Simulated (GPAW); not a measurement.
**zinc-blende (ZnS)₁₋ₓ(CdS)ₓ at x = 0.25: the S K absorption edge**

What does the S K edge look like in zinc-blende (ZnS)₁₋ₓ(CdS)ₓ at x = 0.25?

Program: GPAW 26.7.0. Level of theory: X-ray absorption from dipole matrix elements to empty bands, plane-wave PAW LDA. Results are calculated unless marked as measured.

This is a report of a sequence of runs, with most program output left out.

## Step 1: Starting point

The cell holds 16 atoms: 2 Cd, 8 S and 6 Zn. Cell: a = 7.796 Å, b = 7.796 Å, c = 7.796 Å, α = 60.0°, β = 60.0°, γ = 60.0°. 16-atom zinc-blende cell, 2 of 8 Zn sites taken by Cd at random, lattice constants typed for the ends and interpolated (Vegard).

## Step 2: Relaxation

The cell was built by hand, so its atoms are relaxed first: near-edge features follow bond lengths closely.

File relax.py:

```python
import numpy as np
from ase import Atoms
from ase.parallel import parprint, paropen
from gpaw import GPAW, PW, FermiDirac, Mixer, MixerDif, setup_paths
from ase.optimize import BFGS

atoms = Atoms('CdSZnSCdSZnSZnSZnSZnSZnS',
    cell=[[0, 5.5125, 5.5125],
     [5.5125, 0, 5.5125],
     [5.5125, 5.5125, 0]],
    scaled_positions=[[0.001987, 0.997485, 0.002049],
     [0.12411, 0.128945, 0.126265],
     [0.998765, 0.999767, 0.496257],
     [0.123157, 0.123994, 0.624463],
     [0.999953, 0.501361, 0.003507],
     [0.12122, 0.624076, 0.127081],
     [0.998754, 0.497804, 0.499589],
     [0.121076, 0.627763, 0.624403],
     [0.502327, 0.001941, 0.999524],
     [0.62533, 0.125977, 0.1281],
     [0.498504, 0.003317, 0.501692],
     [0.625396, 0.122714, 0.622996],
     [0.500034, 0.499217, 0.000354],
     [0.623738, 0.624704, 0.125142],
     [0.499114, 0.497362, 0.500253],
     [0.625359, 0.625102, 0.629039]],
    pbc=True)
atoms.calc = GPAW(legacy_gpaw=True, mode=PW(400, force_complex_dtype=True), xc='LDA', setups={},
    kpts={'size': (3, 3, 3), 'gamma': True}, occupations=FermiDirac(0.08),
    charge=0, mixer=Mixer(0.1, 5, 50), maxiter=150,
    convergence={'density': 0.0001, 'eigenstates': 1e-6}, txt='relax.txt')
steps = []
opt = BFGS(atoms, logfile='-')
opt.attach(lambda: steps.append([atoms.get_potential_energy(), float(np.linalg.norm(atoms.get_forces(), axis=1).max())]))
done = opt.run(fmax=0.05, steps=30)
out = dict(done=bool(done), steps=steps, frac=atoms.get_scaled_positions().tolist())
import json
with paropen('out.json', 'w') as f:
    json.dump(out, f)
```

The run is started by

```
> OMP_NUM_THREADS=1 mpirun -n 4 gpaw python relax.py
```

Wall time 3.7 min (4 MPI ranks of Arm Neoverse V2, shared host); peak memory 0.37 GiB.

In 6 steps the energy fell by 593 meV (energies extrapolated to zero smearing) and the largest force to 0.042 eV/Å. Atom 6 (S; the text counts from 1, the script from 0) is among those that moved most, by 0.16 Å.

## Step 3: The field without a hole

The ground state comes first: it tells whether the system has a gap, which decides how the excited electron is treated.

File scf.py:

```python
import numpy as np
from ase import Atoms
from ase.parallel import parprint, paropen
from gpaw import GPAW, PW, FermiDirac, Mixer, MixerDif, setup_paths
from gpaw.test import gen
setup_paths.insert(0, '.')
gen('S', name='nch1s', xcname='LDA', corehole=(1, 0, 0), write_xml=True)
from gpaw.mpi import world
world.barrier()

atoms = Atoms('CdSZnSCdSZnSZnSZnSZnSZnS',
    cell=[[0, 5.5125, 5.5125],
     [5.5125, 0, 5.5125],
     [5.5125, 5.5125, 0]],
    scaled_positions=[[0.0000269, 0.0009759, 0.9995286],
     [0.1388697, 0.1139651, 0.136737],
     [0.9991145, 0.9992692, 0.4992219],
     [0.1290148, 0.1299318, 0.607857],
     [0.9971581, 0.5033636, 0.9991014],
     [0.137167, 0.6118285, 0.1393165],
     [0.9979326, 0.4981409, 0.5024405],
     [0.1291725, 0.6307994, 0.6073201],
     [0.501873, 0.0006515, 0.0003755],
     [0.6078897, 0.1311021, 0.1319404],
     [0.4980024, 0.0004773, 0.501652],
     [0.6246624, 0.1248047, 0.6257801],
     [0.5000562, 0.4996435, 0.0006193],
     [0.6056599, 0.6320821, 0.1315044],
     [0.498466, 0.4998934, 0.5008627],
     [0.6236076, 0.6246882, 0.6265109]],
    pbc=True)
atoms.calc = calc = GPAW(legacy_gpaw=True, mode=PW(400, force_complex_dtype=True), xc='LDA', setups={3: 'nch1s'},
    kpts={'size': (3, 3, 3), 'gamma': True}, occupations=FermiDirac(0.05),
    charge=0, mixer=Mixer(0.1, 5, 50), maxiter=150,
    convergence={'density': 0.0001, 'eigenstates': 1e-6}, txt='scf.txt')
energy = atoms.get_potential_energy() + calc.get_reference_energy()
ef = calc.get_fermi_level()
out = dict(energy=energy, fermi=ef, forces=atoms.get_forces().tolist())
parprint(f'all-electron energy {energy:.4f} eV, Fermi level {ef:.4f} eV')
ev = np.array([[calc.get_eigenvalues(k, s) for k in range(len(calc.get_ibz_k_points()))] for s in range(calc.get_number_of_spins())])
out['homo'], out['lumo'], out['counts'] = ev[ev < ef].max(), ev[ev > ef].min(), sorted(set((ev < ef).sum((0, 2)).tolist()))
out['filled'] = (ev[:, 0] < ef).sum(1).tolist()
import json
with paropen('out.json', 'w') as f:
    json.dump(out, f)
```

The run is started by

```
> OMP_NUM_THREADS=1 mpirun -n 4 gpaw python scf.py
```

Wall time 54 s (4 MPI ranks); peak memory 0.35 GiB.

The mesh shows a gap of 1.43 eV. The excited electron is kept all the same, so that all members of the series, with or without a gap, are treated alike.

## Step 4: Cell without a hole, the energy reference

The photon energy needs a difference of total energies, so the cell and mesh of the coming hole run are first run without a hole.

scf.py: that of step 3 with these lines changed.

```diff
@@ -32,3 +32,3 @@
 atoms.calc = calc = GPAW(legacy_gpaw=True, mode=PW(400, force_complex_dtype=True), xc='LDA', setups={3: 'nch1s'},
-    kpts={'size': (3, 3, 3), 'gamma': True}, occupations=FermiDirac(0.05),
+    kpts={'size': (3, 3, 3), 'gamma': True}, occupations=FermiDirac(0.02),
     charge=0, mixer=Mixer(0.1, 5, 50), maxiter=150,
```

Elapsed: 54 s, on 4 MPI ranks; peak memory 0.35 GiB.

Reference energy: -683459.954 eV with the cores included.

## Step 5: Spectrum with XCH, S atom 4

The holes are 7.8 Å apart. In GPAW the data set carries the hole's charge, so charge=0 means a charged cell and charge=-1 a neutral one. The excited electron is kept in the cell, where it fills the lowest empty states and screens the hole. After the field has converged, empty bands are computed with the density fixed and the dipole matrix elements are summed.

The absorber has 3 Zn at 2.35 Å and 1 Cd at 2.49 Å (distorted tetrahedral).

File xas.py:

```python
import numpy as np
from ase import Atoms
from ase.parallel import parprint, paropen
from gpaw import GPAW, PW, FermiDirac, Mixer, MixerDif, setup_paths
from gpaw.test import gen
setup_paths.insert(0, '.')
gen('S', name='fch1s', xcname='LDA', corehole=(1, 0, 1), write_xml=True)
from gpaw.mpi import world
world.barrier()

atoms = Atoms('CdSZnSCdSZnSZnSZnSZnSZnS',
    cell=[[0, 5.5125, 5.5125],
     [5.5125, 0, 5.5125],
     [5.5125, 5.5125, 0]],
    scaled_positions=[[0.0000269, 0.0009759, 0.9995286],
     [0.1388697, 0.1139651, 0.136737],
     [0.9991145, 0.9992692, 0.4992219],
     [0.1290148, 0.1299318, 0.607857],
     [0.9971581, 0.5033636, 0.9991014],
     [0.137167, 0.6118285, 0.1393165],
     [0.9979326, 0.4981409, 0.5024405],
     [0.1291725, 0.6307994, 0.6073201],
     [0.501873, 0.0006515, 0.0003755],
     [0.6078897, 0.1311021, 0.1319404],
     [0.4980024, 0.0004773, 0.501652],
     [0.6246624, 0.1248047, 0.6257801],
     [0.5000562, 0.4996435, 0.0006193],
     [0.6056599, 0.6320821, 0.1315044],
     [0.498466, 0.4998934, 0.5008627],
     [0.6236076, 0.6246882, 0.6265109]],
    pbc=True)
atoms.calc = calc = GPAW(legacy_gpaw=True, mode=PW(400, force_complex_dtype=True), xc='LDA', setups={3: 'fch1s'},
    kpts={'size': (3, 3, 3), 'gamma': True}, occupations=FermiDirac(0.04),
    charge=-1, mixer=Mixer(0.1, 5, 50), maxiter=150,
    convergence={'density': 0.0001, 'eigenstates': 1e-6}, txt='scf.txt')
energy = atoms.get_potential_energy() + calc.get_reference_energy()
ef = calc.get_fermi_level()
out = dict(energy=energy, fermi=ef, forces=atoms.get_forces().tolist())
parprint(f'all-electron energy {energy:.4f} eV, Fermi level {ef:.4f} eV')
ev = np.array([[calc.get_eigenvalues(k, s) for k in range(len(calc.get_ibz_k_points()))] for s in range(calc.get_number_of_spins())])
out['homo'], out['lumo'], out['counts'] = ev[ev < ef].max(), ev[ev > ef].min(), sorted(set((ev < ef).sum((0, 2)).tolist()))
out['filled'] = (ev[:, 0] < ef).sum(1).tolist()

from ase.units import Ha
from gpaw.xas import dipole_matrix_elements
nb = int(calc.get_number_of_electrons() / 2) + 172
top, nb = nb, nb + 8 + nb // 12
nscf = calc.fixed_density(kpts={'size': (4, 4, 4), 'gamma': True}, nbands=nb,
    convergence={'bands': top, 'eigenstates': 5e-3}, maxiter=60, txt='nscf.txt')
cell = atoms.cell.array
ops = [cell.T @ U.T @ np.linalg.inv(cell.T) for U in nscf.wfs.kd.symmetry.op_scc]
filled = [72]  # bands filled in the ground state, by spin
E = np.arange(-6, 30, 0.1)
fwhm = np.interp(E, [4, 25], [0.9, 3.5])
Y, X, zero, highest = 0, 0, 1e9, 1e9
for spin in range(nscf.get_number_of_spins()):
    wfs = nscf.wfs
    mine = wfs.bd.get_slice()  # this rank's bands
    A = dipole_matrix_elements(wfs.setups[3])
    eps = np.zeros((wfs.kd.nibzkpts, nb))
    d = np.zeros((3, A.shape[1], wfs.kd.nibzkpts, nb), complex)
    for kpt in wfs.kpt_u:
        if kpt.s == spin and 3 in kpt.P_ani:
            eps[kpt.k, mine] = kpt.eps_n * Ha
            d[:, :, kpt.k, mine] = (kpt.weight * wfs.nspins / 2) ** 0.5 * np.inner(A, kpt.P_ani[3])
    world.sum(eps)
    world.sum(d)
    T = np.einsum('amkn,bmkn->abkn', d, d.conj()).real
    T = sum(np.einsum('ai,ijkn,bj->abkn', R, T, R) for R in ops) / len(ops)
    empty = np.ones_like(eps, bool) & (np.arange(nb) >= filled[spin])
    zero, highest = min(zero, eps[empty].min()), min(highest, eps[:, top - 1].min())
    lines = [(eps, T, empty)] if spin == 0 else lines + [(eps, T, empty)]
for eps, T, empty in lines:
    f = np.einsum('aakn->akn', T).reshape(3, -1)
    x = eps.ravel() - zero
    w = np.interp(x, E, fwhm) / 2.35482
    g = np.exp(-0.5 * ((E[:, None] - x) / w) ** 2) / (w * (2 * np.pi) ** 0.5)
    Y = Y + (f * empty.ravel()) @ g.T
    X = X + (f * ~empty.ravel()) @ g.T
out.update(E=E.round(2).tolist(), xas=Y.tolist(), xes=X.tolist(), zero=zero, valid=highest - zero, nk=len(eps), nb=nb)
for i in range(0, len(E), 10):
    parprint(f'{E[i]:7.2f}', *(f'{v:10.3e}' for v in Y[:, i]))
import json
with paropen('out.json', 'w') as f:
    json.dump(out, f)
```

The run is started by

```
> OMP_NUM_THREADS=1 mpirun -n 4 gpaw python xas.py
```

Run time: 5.7 min. Hardware: 4 MPI ranks; peak memory 0.78 GiB.

The S K spectrum, S atom 4, excited-electron core hole (neutral cell) (energy from the bottom of the conduction band, which holds the excited electron; intensity scaled to a mean of 1 over the first 20 eV):

| E (eV) | isotropic | ε ∥ x | ε ∥ y |
| --- | --- | --- | --- |
| -2.0 | 0.00 | 0.00 | 0.00 |
| -1.4 | 0.00 | 0.00 | 0.00 |
| -0.8 | 0.00 | 0.00 | 0.00 |
| -0.2 | 0.00 | 0.00 | 0.00 |
| 0.4 | 0.06 | 0.06 | 0.06 |
| 1.0 | 0.29 | 0.30 | 0.29 |
| 1.6 | 0.88 | 0.90 | 0.86 |
| 2.2 | 1.62 | 1.64 | 1.61 |
| 2.8 | 1.89 | 1.86 | 1.97 |
| 3.4 | 1.67 | 1.67 | 1.67 |
| 4.0 | 1.69 | 1.68 | 1.72 |
| 4.6 | 1.36 | 1.35 | 1.39 |
| 5.2 | 1.16 | 1.18 | 1.12 |
| 5.8 | 1.57 | 1.59 | 1.54 |
| 6.4 | 1.77 | 1.77 | 1.77 |
| 7.0 | 1.45 | 1.44 | 1.44 |
| 7.6 | 1.10 | 1.10 | 1.10 |
| 8.2 | 0.96 | 0.96 | 0.97 |
| 8.8 | 0.93 | 0.94 | 0.93 |
| 9.4 | 0.81 | 0.82 | 0.81 |
| 10.0 | 0.60 | 0.60 | 0.60 |
| 10.6 | 0.47 | 0.47 | 0.46 |
| 11.2 | 0.49 | 0.49 | 0.48 |
| 11.8 | 0.59 | 0.59 | 0.59 |
| 12.4 | 0.72 | 0.73 | 0.73 |
| 13.0 | 0.89 | 0.89 | 0.89 |
| 13.6 | 1.04 | 1.04 | 1.04 |
| 14.2 | 1.14 | 1.14 | 1.15 |
| 14.8 | 1.17 | 1.17 | 1.19 |
| 15.4 | 1.14 | 1.14 | 1.16 |
| 16.0 | 1.06 | 1.06 | 1.07 |
| 16.6 | 0.95 | 0.95 | 0.95 |
| 17.2 | 0.84 | 0.84 | 0.84 |
| 17.8 | 0.75 | 0.75 | 0.75 |
| 18.4 | 0.69 | 0.70 | 0.69 |
| 19.0 | 0.66 | 0.66 | 0.66 |
| 19.6 | 0.66 | 0.66 | 0.65 |
| 20.2 | 0.67 | 0.67 | 0.66 |
| 20.8 | 0.70 | 0.70 | 0.69 |
| 21.4 | 0.73 | 0.73 | 0.72 |
| 22.0 | 0.75 | 0.74 | 0.75 |
| 22.6 | 0.75 | 0.75 | 0.77 |
| 23.2 | 0.76 | 0.75 | 0.77 |
| 23.8 | 0.77 | 0.76 | 0.79 |
| 24.4 | 0.81 | 0.81 | 0.83 |
| 25.0 | 0.88 | 0.88 | 0.89 |
| 25.6 | 0.98 | 0.98 | 0.98 |
| 26.2 | 1.07 | 1.07 | 1.06 |
| 26.8 | 1.13 | 1.14 | 1.12 |
| 27.4 | 1.15 | 1.16 | 1.14 |
| 28.0 | 1.12 | 1.13 | 1.11 |

Main maxima below 24 eV (height): 2.8 eV (1.89), 4.1 eV (1.70), 6.3 eV (1.78) and 14.8 eV (1.17). A K edge sees empty p states on the absorber.

The total-energy difference is 2474.97 eV. One term is added: -16.82 eV, since the hole is spin-paired here and a spin-polarised one costs that much less in the free atom (computed apart). The photon energy is then 2458.15 eV. The functional leaves an error in such absolute values: in the free atom LDA prices this hole 9.1 eV below PBE (computed apart), and PBE is itself good to a few eV.

## Step 6: Cell without a hole, the energy reference

The absorbing element, whose data set is made anew, changes for the next run, so it gets a reference energy of its own.

scf.py: that of step 4 with these lines changed.

```diff
@@ -6,3 +6,3 @@
 setup_paths.insert(0, '.')
-gen('S', name='nch1s', xcname='LDA', corehole=(1, 0, 0), write_xml=True)
+gen('Zn', name='nch1s', xcname='LDA', corehole=(1, 0, 0), write_xml=True)
 from gpaw.mpi import world
@@ -31,3 +31,3 @@
     pbc=True)
-atoms.calc = calc = GPAW(legacy_gpaw=True, mode=PW(400, force_complex_dtype=True), xc='LDA', setups={3: 'nch1s'},
+atoms.calc = calc = GPAW(legacy_gpaw=True, mode=PW(400, force_complex_dtype=True), xc='LDA', setups={10: 'nch1s'},
     kpts={'size': (3, 3, 3), 'gamma': True}, occupations=FermiDirac(0.02),
```

The run is started by

```
> OMP_NUM_THREADS=1 mpirun -n 4 gpaw python scf.py
```

Elapsed: 55 s, on 4 MPI ranks; peak memory 0.35 GiB.

Reference energy: -683459.954 eV with the cores included.

## Step 7: Spectrum with XCH, Zn atom 11

The holes are 7.8 Å apart. The excited electron is kept in the cell, where it fills the lowest empty states and screens the hole. After the field has converged, empty bands are computed with the density fixed and the dipole matrix elements are summed.

The absorber has 2 S at 2.35 Å and 2 S at 2.39 Å (tetrahedral).

xas.py: that of step 5 with these lines changed.

```diff
@@ -6,3 +6,3 @@
 setup_paths.insert(0, '.')
-gen('S', name='fch1s', xcname='LDA', corehole=(1, 0, 1), write_xml=True)
+gen('Zn', name='fch1s', xcname='LDA', corehole=(1, 0, 1), write_xml=True)
 from gpaw.mpi import world
@@ -31,3 +31,3 @@
     pbc=True)
-atoms.calc = calc = GPAW(legacy_gpaw=True, mode=PW(400, force_complex_dtype=True), xc='LDA', setups={3: 'fch1s'},
+atoms.calc = calc = GPAW(legacy_gpaw=True, mode=PW(400, force_complex_dtype=True), xc='LDA', setups={10: 'fch1s'},
     kpts={'size': (3, 3, 3), 'gamma': True}, occupations=FermiDirac(0.04),
@@ -53,3 +53,3 @@
 E = np.arange(-6, 30, 0.1)
-fwhm = np.interp(E, [4, 25], [0.9, 3.5])
+fwhm = np.interp(E, [4, 25], [1.67, 3.5])
 Y, X, zero, highest = 0, 0, 1e9, 1e9
@@ -58,3 +58,3 @@
     mine = wfs.bd.get_slice()  # this rank's bands
-    A = dipole_matrix_elements(wfs.setups[3])
+    A = dipole_matrix_elements(wfs.setups[10])
     eps = np.zeros((wfs.kd.nibzkpts, nb))
@@ -62,5 +62,5 @@
     for kpt in wfs.kpt_u:
-        if kpt.s == spin and 3 in kpt.P_ani:
+        if kpt.s == spin and 10 in kpt.P_ani:
             eps[kpt.k, mine] = kpt.eps_n * Ha
-            d[:, :, kpt.k, mine] = (kpt.weight * wfs.nspins / 2) ** 0.5 * np.inner(A, kpt.P_ani[3])
+            d[:, :, kpt.k, mine] = (kpt.weight * wfs.nspins / 2) ** 0.5 * np.inner(A, kpt.P_ani[10])
     world.sum(eps)
```

The run is started by

```
> OMP_NUM_THREADS=1 mpirun -n 4 gpaw python xas.py
```

Run time: 5.8 min. Hardware: 4 MPI ranks; peak memory 0.78 GiB.

The Zn K spectrum, Zn atom 11, excited-electron core hole (neutral cell) (energy from the bottom of the conduction band, which holds the excited electron; intensity scaled to a mean of 1 over the first 20 eV):

| E (eV) | isotropic | ε ∥ x | ε ∥ y |
| --- | --- | --- | --- |
| -2.0 | 0.00 | 0.00 | 0.00 |
| -1.4 | 0.00 | 0.00 | 0.00 |
| -0.8 | 0.00 | 0.00 | 0.00 |
| -0.2 | 0.01 | 0.01 | 0.01 |
| 0.4 | 0.05 | 0.05 | 0.04 |
| 1.0 | 0.16 | 0.18 | 0.14 |
| 1.6 | 0.39 | 0.43 | 0.32 |
| 2.2 | 0.71 | 0.78 | 0.60 |
| 2.8 | 0.98 | 1.06 | 0.85 |
| 3.4 | 1.18 | 1.24 | 1.07 |
| 4.0 | 1.52 | 1.54 | 1.47 |
| 4.6 | 1.94 | 1.92 | 1.98 |
| 5.2 | 2.03 | 1.98 | 2.11 |
| 5.8 | 1.65 | 1.61 | 1.73 |
| 6.4 | 1.17 | 1.15 | 1.23 |
| 7.0 | 0.92 | 0.89 | 0.95 |
| 7.6 | 0.90 | 0.88 | 0.91 |
| 8.2 | 0.99 | 0.98 | 0.99 |
| 8.8 | 1.02 | 1.02 | 1.03 |
| 9.4 | 0.96 | 0.95 | 0.97 |
| 10.0 | 0.88 | 0.86 | 0.91 |
| 10.6 | 0.88 | 0.87 | 0.92 |
| 11.2 | 0.96 | 0.95 | 0.98 |
| 11.8 | 1.03 | 1.03 | 1.03 |
| 12.4 | 1.05 | 1.06 | 1.04 |
| 13.0 | 1.03 | 1.04 | 1.01 |
| 13.6 | 1.01 | 1.01 | 0.99 |
| 14.2 | 0.99 | 0.99 | 0.98 |
| 14.8 | 0.98 | 0.98 | 0.98 |
| 15.4 | 0.99 | 0.99 | 0.98 |
| 16.0 | 1.00 | 1.00 | 1.00 |
| 16.6 | 1.01 | 1.01 | 1.00 |
| 17.2 | 1.01 | 1.01 | 1.00 |
| 17.8 | 0.98 | 0.99 | 0.97 |
| 18.4 | 0.94 | 0.94 | 0.93 |
| 19.0 | 0.88 | 0.88 | 0.89 |
| 19.6 | 0.83 | 0.82 | 0.84 |
| 20.2 | 0.78 | 0.77 | 0.80 |
| 20.8 | 0.76 | 0.74 | 0.78 |
| 21.4 | 0.76 | 0.74 | 0.78 |
| 22.0 | 0.77 | 0.76 | 0.80 |
| 22.6 | 0.80 | 0.79 | 0.82 |
| 23.2 | 0.82 | 0.81 | 0.83 |
| 23.8 | 0.83 | 0.83 | 0.83 |
| 24.4 | 0.84 | 0.85 | 0.83 |
| 25.0 | 0.86 | 0.87 | 0.85 |
| 25.6 | 0.90 | 0.91 | 0.88 |
| 26.2 | 0.95 | 0.95 | 0.93 |
| 26.8 | 0.99 | 1.00 | 0.99 |
| 27.4 | 1.03 | 1.03 | 1.03 |
| 28.0 | 1.03 | 1.03 | 1.05 |

Main maxima below 27 eV (height): 5.0 eV (2.05), 8.6 eV (1.03) and 12.4 eV (1.05). 

The total-energy difference is 9673.19 eV. One term is added: -30.82 eV, since the hole is spin-paired here and a spin-polarised one costs that much less in the free atom (computed apart). The photon energy is then 9642.37 eV. The tabulated edge of the element is 9659 eV. The functional leaves an error in such absolute values: in the free atom LDA prices this hole 19.1 eV below PBE (computed apart), and PBE is itself good to a few eV.

## Step 8: Results

```
absorber and edge                               : S K, atom 4 of the ground-state input (counted from 1)
surroundings                                    : 3 Zn at 2.35 Å and 1 Cd at 2.49 Å (distorted tetrahedral)
highest intensity below 16 eV                   : 2.8 eV above the zero, height 1.89
photon energy of the zero, with the added terms : 2458.1 eV (raw 2475.0 eV; LDA puts this hole about 9 eV below PBE, itself good to a few eV)
```

What this shows: The S K edge of atom 4, with 3 Zn at 2.35 Å and 1 Cd at 2.49 Å (distorted tetrahedral), has its highest intensity of the first 16 eV at 2.8 eV above the zero, near 2461 eV in photon energy (LDA puts this hole about 9 eV below PBE, itself good to a few eV), 1.9 times the mean level of the first 20 eV (Gaussian full width 0.9 eV up to 4 eV, rising linearly to 3.5 eV at 25 eV). The mesh is coarse (0.25 Å⁻¹ between points), so small maxima may be mesh ripples. Lifetime broadening is put in by hand, and intensities beyond about 20 eV depend on it and on the partial waves; weight that the partial waves miss at high energy is lost.

[Logs are printed without paths, hosts, clocks, repeated set-up lines and the standing remarks that a program may print on its own settings, such as how far it seeks lower states.]

[Hosts, paths, dates, database ids (printed as entryN), source tags and the programs' standing remarks are cut or masked in the printed files.]

[Lists of maxima count a maximum above −3 eV only where it reaches 4 % of the highest in the window and stands out from its surroundings by 2 % of it (1.5 % where it reaches 55 %); shoulders and weaker maxima are passed over, and of the rest the first, up to two pre-edge ones and the few strongest are named.]
